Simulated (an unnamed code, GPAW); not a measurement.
# Ballistic transport through a Ti chain with an O atom bridging one bond, from relaxation to T(E), part 2 of 4

Aim: the conductance of a Ti chain with an O atom bridging one bond after relaxation, and whether geometry, basis or functional moves it most.

GPAW 26.7.0 and the unnamed code; unnamed-code plane waves; relaxation of the junction with the lead ends held (the session's first sound run).

So far. Step 2 (Relaxation): The relaxation lowered the energy of the cell by 3.14 eV.

## (3) Plane waves, PBE

A plane-wave run comes first: its basis does not favour the atoms, so it serves as the reference for the orbital bases.

This step: unnamed-code plane waves; Landauer transmission by layers, zero bias (unnamed code).

File input.yaml:

```yaml
crystal:
  lattice:
    - [9.0, 0.0, 0.0]
    - [0.0, 9.0, 0.0]
    - [0.0, 0.0, 37.0]
  atoms:
    - { symbol: Ti, position: [0.5, 0.5, 0.0310810811] }
    - { symbol: Ti, position: [0.5, 0.5, 0.0932432432] }
    - { symbol: Ti, position: [0.5, 0.5, 0.1554054054] }
    - { symbol: Ti, position: [0.5, 0.5, 0.2175675676] }
    - { symbol: Ti, position: [0.5, 0.5, 0.2797297297] }
    - { symbol: Ti, position: [0.5, 0.5, 0.3418918919] }
    - { symbol: Ti, position: [0.580050912, 0.5658992821, 0.3883299528] }
    - { symbol: Ti, position: [0.6153549702, 0.5936332793, 0.4847103123] }
    - { symbol: O, position: [0.6029663989, 0.5837160808, 0.5312480218] }
    - { symbol: Ti, position: [0.6201642323, 0.5961339502, 0.58452753] }
    - { symbol: Ti, position: [0.6611009884, 0.626314307, 0.6349399609] }
    - { symbol: Ti, position: [0.5, 0.5, 0.6581081081] }
    - { symbol: Ti, position: [0.5, 0.5, 0.7202702703] }
    - { symbol: Ti, position: [0.5, 0.5, 0.7824324324] }
    - { symbol: Ti, position: [0.5, 0.5, 0.8445945946] }
    - { symbol: Ti, position: [0.5, 0.5, 0.9067567568] }
    - { symbol: Ti, position: [0.5, 0.5, 0.9689189189] }
kpoints:
  mp_grid: { grid: [1, 1, 2] }
hamiltonian:
  xc: pbe
scf:
  occupations: { method: fermi_dirac, width: 0.1 }
output:
  transmission:
    leads: [[0, 1]]
    e_range: [-2, 2]
    de: 0.025
    kmesh: [1, 1]
    reduced_basis: true
  write_potential: true
  write_density: true
  volumetric_format: npy
  elf: true
```

Command:

```sh
$ dft run input.yaml --threads 4 --pin off --max-ram 8192MiB --backend cpu --events-out ev --progress --plain --runs-dir out
```

Numbers of over 12 decimals in the logs are rounded to 6 here.

The program printed:

```text
[...]
Crystal: 17 atoms, lattice volume = 2997.000 Å³
Basis set: ecut = 420 eV, 58559 PW (Γ)
Bands: 119, of which v1, the nominal top of the filled ones, is band 99 counted from 1 (98 counted from 0)
Symmetry: 1 space group operations
[...]
k-points: 2
[...]
SCF iter   1: F=—  HF=-40509.836268 eV  |F-HF|=—  |Δ(HF+E_count)|=         —  Δρ=2.11e-2  dr2=1.17e2  ethr=1.77e-3  ⟨swp⟩=8.0  Hψ=2599  notcnv=0
[...]
SCF iter  13: F=-40508.416697 eV  HF=-40508.416697 eV  |F-HF|=3.79e-8  |Δ(HF+E_count)|=   1.21e-7  Δρ=1.47e-6  dr2=9.00e-8  ethr=5.05e-11  ⟨swp⟩=5.5  Hψ=671  notcnv=0
SCF 1 converged in 13 iterations: F = -40508.416697 eV  dr2 = 9.00e-8
[...]
transmission: 46 of 276 steps passed
transmission: 92 of 276 steps passed
[...]
transmission: 276 of 276 steps passed
WARN: The output density's exchange-correlation potential varies sharply where the density is thin. Do not read a vacuum level from v_tot or v_xc, or from such a field of the output density. On a cell that repeats whose density bears no net charge and no dipole along the vacuum's axis use v_es (v_loc + v_h of the components); under efield.dipole_correction with no amplitude use v_es + v_field, which holds any externa [...]
SCF converged after 13 iterations
Free energy (F): -40508.416697 eV
[...]
Internal energy: -40506.576717 eV  (E = F + TS)
E sigma→0 (E₀):  -40507.496707 eV
Entropy (-TS):   -1.839980 eV (-108.234 meV/atom)
Fermi energy:    -1.781742 eV
[...]
--- Band table (eV) ---
  k-point 0: bands = [... 95 lower, -1.8658, -1.7876, -1.7812, -1.7660, -1.7408, -1.7375, -1.6901, -1.6826, ... 36 higher]
  k-point 1: bands = [... 95 lower, -1.8182, -1.7839, -1.7724, -1.7664, -1.7464, -1.6931, -1.6840, -1.6752, ... 36 higher]
--- Transmission ---
  basis      : 717 plane waves across, 46 finite elements along
  points     : 1, standing for a mesh of 1 x 1
  filling    : by the input's occupations and mesh, since the crystals that have channels conduct as metals do. If one of these is a semiconductor, that mesh has misplaced its level
  energies   : 161 from -2.000000 to 2.000000 eV about the Fermi level, 0.025000 eV apart; the leads are filled to 0.000000 eV, and channels, transmission and decay are at 0.000000 eV
  crystal 0  : Ti1, at the sites [0, 1], period 2.3000 Å, over 27.60 Å; its Hamiltonian steps by up to 16.7 meV
    offset         : up to 0.0000 Å between an atom of the period and one for which it stands
    filled         : 27.4 meV under the level at which it is neutral
    channels       : 4.000000e0 a spin
    conductance    : 4.8596e14 S/m² at 300 K; may be off by some 0.1 % by where its bands' edges are placed, 8.7 % from the distance to neutral
  junction   : crystal 0 to crystal 0, 0.70 to 35.40 Å
    transmission   : 7.085963e-1 a spin
    error estimate : 1.020733e-3 a spin from the reduction of the transverse basis, at the most 1.610137e-3 at 1.050000 eV
    conductance    : 3.8170e13 S/m² at 300 K (3.8164e13 on every other energy)
    error estimate : 0.0 % from the energy spacing and 0.2 % from band edges of the leads and from resonances (wavevectors taken as independent; lower de), 0.3 % from the reduction of the transverse basis, 51.3 % from the steps of its leads' Hamiltonians or their offsets (lay more layers), 11.6 % from the distance to neutral
    resistance     : 2.4142e-2 Ω µm² beyond half of each lead's own
```

Elapsed: 7.9 min, on 4 threads of Intel Xeon 6975P-C (Granite Rapids), shared host; peak memory 4.5 GiB.

Numbers from this step:

- free energy: -40508.4167 eV
- lead level: 0 eV from the Fermi level
- transmission at the Fermi level (one spin): 0.7086
- open channels of the lead at the Fermi level (one spin): 4
- step of the potential along the lead: 16.7 meV
- offset of the lead: 0 Å
- filling of the lead less its bulk value, in size: 27.4 meV
- conductance: 0.3990 G₀

One spin. Table of transmission, zone mean by energy, zero at the Fermi level:

```csv
energy (eV),"transmission, zone mean"
-2.000,1.1e-4
-1.900,4.4e-6
-1.800,0.00121
-1.700,0.00529
-1.600,0.00826
-1.500,0.0130
-1.400,0.0217
-1.300,0.0356
-1.200,0.0781
-1.100,0.0398
-1.000,0.0490
-0.900,0.0957
-0.800,0.115
-0.700,0.102
-0.600,0.104
-0.500,0.110
-0.400,0.124
-0.300,0.153
-0.200,0.207
-0.100,0.301
0.000,0.709
0.100,0.971
0.200,0.631
0.300,0.698
0.400,0.672
0.500,0.719
0.600,1.42
0.650,1.69
0.700,0.909
0.800,0.377
0.900,0.272
1.000,0.139
1.100,0.190
1.200,0.509
1.300,0.402
1.400,0.557
1.500,0.609
1.600,0.669
1.700,0.424
1.800,0.211
1.900,0.155
2.000,0.691
```

One spin. The open channels, zone mean by energy, zero at the Fermi level:

energy (eV), open channels, zone mean and a bar from the least value:
```
   -2.000       1.00 
   -1.800       1.00 
   -1.600       1.00 
   -1.400       1.00 
   -1.200       3.00 ############
   -1.000       3.00 ############
   -0.800       4.00 ##################
   -0.600       4.00 ##################
   -0.400       4.00 ##################
   -0.200       4.00 ##################
    0.000       4.00 ##################
    0.200       6.00 ##############################
    0.400       6.00 ##############################
    0.600       6.00 ##############################
    0.800       6.00 ##############################
    1.000       6.00 ##############################
    1.200       4.00 ##################
    1.400       4.00 ##################
    1.600       4.00 ##################
    1.800       2.00 ######
    2.000       2.00 ######
```

Crystal 0, spin -, k parallel (0, 0); distinct values, listed up to 1.5 1/Å. Im kz of the slowest decaying states against energy, zero at the Fermi level:

```csv
energy (eV),decay 1 (Å⁻¹),decay 2 (Å⁻¹),decay 3 (Å⁻¹),decay 4 (Å⁻¹)
-2.0000,0.428,0.429,0.485,0.914
-1.7500,0.347,0.348,0.418,0.862
-1.5000,0.235,0.237,0.340,0.805
-1.2500,0.242,0.742,0.753,0.909
-1.0000,0.066,0.670,0.681,0.868
-0.7500,0.586,0.597,0.826,0.826
-0.5000,0.482,0.494,0.780,0.780
-0.2500,0.339,0.354,0.730,0.731
0.0000,7.8e-4,0.675,0.676,0.902
0.2500,0.612,0.613,0.864,1.02
0.5000,0.537,0.538,0.824,0.979
0.7500,0.434,0.435,0.782,0.941
1.0000,0.0983,0.130,0.738,0.901
1.2500,0.276,0.277,0.691,0.860
1.5000,0.316,0.316,0.640,0.817
1.7500,0.220,0.223,0.331,0.331
2.0000,0.333,0.333,0.373,0.375
```

Crystal 0, spin -, k parallel (0, 0). Table of Re kz of states that move upwards by energy, zero at the Fermi level:

```csv
energy (eV),channel 1 (Å⁻¹),channel 2 (Å⁻¹),channel 3 (Å⁻¹),channel 4 (Å⁻¹),channel 5 (Å⁻¹),channel 6 (Å⁻¹)
-2.000,0.288,-,-,-,-,-
-1.800,0.342,-,-,-,-,-
-1.600,0.391,-,-,-,-,-
-1.400,0.437,-,-,-,-,-
-1.200,-1.21,-1.20,0.481,-,-,-
-1.000,-1.08,-1.08,0.523,-,-,-
-0.800,-0.990,-0.989,0.194,0.565,-,-
-0.600,-0.915,-0.914,0.279,0.606,-,-
-0.400,-0.848,-0.847,0.343,0.645,-,-
-0.200,-0.785,-0.784,0.395,0.684,-,-
0.000,-0.724,0.0354,0.102,0.440,-,-
0.200,-0.663,-0.662,0.331,0.344,0.481,0.760
0.400,-0.599,-0.598,0.476,0.484,0.518,0.798
0.600,-0.528,-0.527,0.552,0.595,0.600,0.834
0.800,-0.438,-0.436,0.585,0.703,0.708,0.870
1.000,-0.214,-0.196,0.616,0.810,0.814,0.906
1.200,0.647,0.922,0.925,0.942,-,-
1.400,0.676,0.977,1.05,1.06,-,-
1.600,0.705,1.01,1.26,1.27,-,-
1.800,0.733,1.05,-,-,-,-
2.000,0.761,1.09,-,-,-,-
```

The electrostatic potential energy of an electron (with the applied field's), less the Fermi level, planar mean oscillates, so the rows of the table below give means over windows of 2.29 Å about each position, cut where the curve ends. Its first 14 maxima inside the range that stand out by 2 % of the span (Å: eV): 2.4: 3.06, 4.6: 3.07, 7.0: 3.07, 9.2: 3.10, 11.5: 3.09, 13.5: 2.44, 16.1: 3.47, 19.1: 3.12, 20.3: 3.23, 22.5: 2.72, 25.5: 3.03, 27.8: 3.06, 30.0: 3.06, 32.4: 3.07. Its first 14 minima: 1.2: 1.77, 3.4: 1.77, 5.8: 1.76, 8.0: 1.78, 10.4: 1.76, 12.7: 1.88, 14.4: 1.73, 17.9: 1.77, 19.7: 2.78, 21.6: 1.78, 24.0: 0.787, 26.6: 1.75, 29.0: 1.76, 31.2: 1.76.

Table of electrostatic potential energy of an electron (with the applied field's), less the Fermi level, planar mean by z; means over each step:

```csv
z (Å),"electrostatic potential energy of an electron (with the applied field's), less the Fermi level, planar mean (eV)"
1.15,2.41
3.44,2.41
5.72,2.41
8.02,2.42
10.30,2.41
12.59,2.35
14.88,2.48
17.18,2.62
19.46,2.89
21.75,2.31
24.04,1.53
26.34,2.39
28.62,2.39
30.91,2.40
33.21,2.41
35.50,2.41
```

The valence density, planar mean oscillates, so the rows of the table below give means over windows of 2.22 Å about each position, cut where the curve ends. Its first 14 maxima inside the range that stand out by 2 % of the span (Å: e/Å³): 1.2: 0.132, 3.4: 0.131, 5.8: 0.132, 8.0: 0.131, 10.4: 0.132, 12.7: 0.136, 14.4: 0.137, 17.9: 0.139, 19.7: 0.0850, 21.6: 0.135, 23.7: 0.156, 26.6: 0.132, 29.0: 0.131, 31.2: 0.132. Its first 14 minima: 2.4: 0.0207, 4.6: 0.0206, 7.0: 0.0206, 9.2: 0.0208, 11.5: 0.0199, 13.5: 0.0375, 16.1: 0.00733, 18.8: 0.0236, 20.6: 0.0146, 22.5: 0.0348, 25.5: 0.0222, 27.8: 0.0207, 30.0: 0.0207, 32.4: 0.0205.

Valence density, planar mean against z; means over each step:

z (Å), valence density, planar mean (e/Å³) and a bar from the least value:
```
     1.11      0.066 ###############
     3.33      0.066 ###############
     5.55      0.066 ###############
     7.77      0.066 ###############
     9.99      0.066 ###############
    12.21      0.068 ###############
    14.43      0.068 ################
    16.65      0.025 
    18.87      0.071 #################
    21.09      0.066 ###############
    23.31      0.108 ##############################
    25.53      0.065 ##############
    27.75      0.062 #############
    29.97      0.062 #############
    32.19      0.062 ##############
    34.41      0.063 ##############
    36.63      0.083 #####################
```

ELF in the ca plane at fractional y = 0.584, with atoms of Ti and O within 0.2 Å of it. It is the smooth field of the valence electrons, not physical close to the nuclei.

Ten even steps from '0' (0.00) to '9' (0.80), each cell a mean:
```
00000000000000012345431000001245531000000000
00000000000001124566542000001467752100000000
00001121000012345677652100001478863100001110
00113443100124567777642100001368962000012321
01234664210125788655432111000147852000024542
12346775200125897422211233200014542221136763
23556785200114896112421477510234335674147973
24655675124422794036762699833777437676248973
13543354467742593176264888954625526675248851
12431133562562494166364876953646523442136630
32321343464662495136752899952675333223324422
53323453356531497213421699830222376335533434
43322443442101488532211355410002597334422334
12431112563101478765321122100014786211112421
03541002687421356776521000000124775100013530
14652002688521124566531000000124553100024641
24652112577521112344421000000012321000025642
13442111355310000123220000000011110000124532
12221001123210000012210000000000000000023321
01110000011000000001100000000000000000011111
00000000000000000000000000000000000000000000
00000000000000000000000000000000000000000000
00000000000000000011110000000000000000000000
00000000000000000123320000000122210000000000
```
Columns run along c (16.0 Å, from fractional 0.29 to 0.72 of the cell), rows up along a (9.0 Å). Atoms in or near the plane, at fractional coordinates: Ti at (0.39, 0.58), Ti at (0.48, 0.62), O at (0.53, 0.60), Ti at (0.58, 0.62).

Valence density in the ca plane at fractional y = 0.584, with atoms of Ti and O within 0.2 Å of it. It is the smooth field of the valence electrons, not physical close to the nuclei.

Ten steps, logarithmic in the rise over the least value, from '0' (0.00 × 1e0 e/Å³) to '9' (9.31 × 1e0 e/Å³), each cell a mean:
```
00000000000000000000000000000000000000000000
00000000000000000000000000000000000000000000
00000000000000000000000000000000000000000000
00000000000000000000000000000000000000000000
00000000000000000000000000000001111110000000
00000000000000000011111111000112223332100000
00000001111111000123432222212344346764211000
00000111234421111147874455434787557986311100
11111122478752111269996688746999757886321111
21112233689963111269996689745899645664322222
32223444589963111147864577633676433445432223
53224554467642111123432344321233222345543235
43223554333211000011111111100011112235532234
22222332221100000000000000000000011122322222
11111111111000000000000000000000000001111111
00000000000000000000000000000000000000000000
00000000000000000000000000000000000000000000
00000000000000000000000000000000000000000000
00000000000000000000000000000000000000000000
00000000000000000000000000000000000000000000
00000000000000000000000000000000000000000000
00000000000000000000000000000000000000000000
00000000000000000000000000000000000000000000
00000000000000000000000000000000000000000000
```
Columns run along c (16.0 Å, from fractional 0.29 to 0.72 of the cell), rows up along a (9.0 Å). Atoms in or near the plane, at fractional coordinates: Ti at (0.39, 0.58), Ti at (0.48, 0.62), O at (0.53, 0.60), Ti at (0.58, 0.62).

Electrostatic potential energy in the ca plane at fractional y = 0.584, with atoms of Ti and O within 0.2 Å of it. With pseudopotentials it is smooth inside the atoms' cores, unlike the true potential.

Ten even steps from '0' (-36 eV) to '9' (2 eV), each cell a mean:
```
99999999999999999999999999999999999999999999
99999999999999999999999999999999999999999999
99999999999999999999999999999999999999999999
99999999999999999999999999999999999999999999
99999999999999999999999999999999998888999999
99999999999999999988889999998888887567899999
99999999887889999875457999987545763125899999
99999998754578999740015765885100340002799999
89999988510047998610002300273000130002789998
78888777300027998610002200173000153224689987
57886456300027999741015621586201577654468875
36875235521158999875568988998656898753257863
46875336776678999988889999999888999863357874
68887667888899999999999999999999999876678886
88998888999999999999999999999999999988889988
99999999999999999999999999999999999999999999
99999999999999999999999999999999999999999999
99999999999999999999999999999999999999999999
99999999999999999999999999999999999999999999
99999999999999999999999999999999999999999999
99999999999999999999999999999999999999999999
99999999999999999999999999999999999999999999
99999999999999999999999999999999999999999999
99999999999999999999999999999999999999999999
```
Columns run along c (16.0 Å, from fractional 0.29 to 0.72 of the cell; values clipped at the 3rd and 97th percentile), rows up along a (9.0 Å). Atoms in or near the plane, at fractional coordinates: Ti at (0.39, 0.58), Ti at (0.48, 0.62), O at (0.53, 0.60), Ti at (0.58, 0.62).

The largest of the program's own error estimates on the conductance is 51 %. T at the Fermi level is 0.709 of 4 open channels a spin.

[end of part 2 of 4]

[Logs are printed without paths, hosts, clocks, repeated set-up lines and the standing remarks that a program may print on its own settings, such as how far it seeks lower states.]

[Hosts, paths, dates, database ids (printed as entryN), source tags and the programs' standing remarks are cut or masked in the printed files.]
